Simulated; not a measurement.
Records of electronic-structure calculations.

```xyz
16
Lattice="6.874 0.000 0.000 -3.437 5.953 0.000 0.000 0.000 26.995" Properties=species:S:1:pos:R:3 subject="YCl3 bilayer (AB) in a perpendicular field" method="plane-wave DFT, r2SCAN-D4, built-in PAW (and 2 further levels or steps)" program="unnamed code" settings_of_one_run="cutoff 500 eV, 6×6×1 k-mesh, Fermi-Dirac occupations, smearing width 0.05 eV, 2 layers, stack YCl3 bilayer (AB), PAW set soft 2" cost="11 runs, 65 min in all on 4 threads of Arm Neoverse N1, shared host (the runs of this entry)" notes="The program’s warnings: xc potential rough in thin density. Semilocal functionals give gaps that are too small, and excitons are not included. Spin-orbit coupling is left out." gap_without_field="5.47 eV" ionisation_energy_upper_face="8.68 eV" electron_affinity_upper_face="3.21 eV" equivalent_conductor_thickness_atoms_held="7.42 Å" equivalent_conductor_thickness_atoms_relaxed="8.70 Å"
Cl    4.364    0.000    9.000
Cl   -2.182    3.779    9.000
Cl    1.255    2.173    9.000
Y     0.000    3.969   10.481
Y     3.437    1.984   10.483
Cl    2.493    0.000   11.955
Cl   -1.247    2.159   11.955
Cl    2.191    3.794   11.955
Cl    0.944    1.984   15.040
Cl    1.247    5.779   15.040
Cl   -2.191    4.143   15.040
Y     0.000    0.000   16.512
Y     0.000    3.969   16.514
Cl   -0.927    1.984   17.995
Cl    2.182    4.158   17.995
Cl   -1.255    5.764   17.995
```

[Logs are printed without paths, hosts, clocks, repeated set-up lines and the standing remarks that a program may print on its own settings, such as how far it seeks lower states.]

[Hosts, paths, dates, database ids (printed as entryN), source tags and the programs' standing remarks are cut or masked in the printed files.]

[Maps of the electrostatic potential energy from the program leave out the sawtooth potential of an applied field or a dipole correction, so their vacuum need not be flat; planar profiles and work functions include it.]
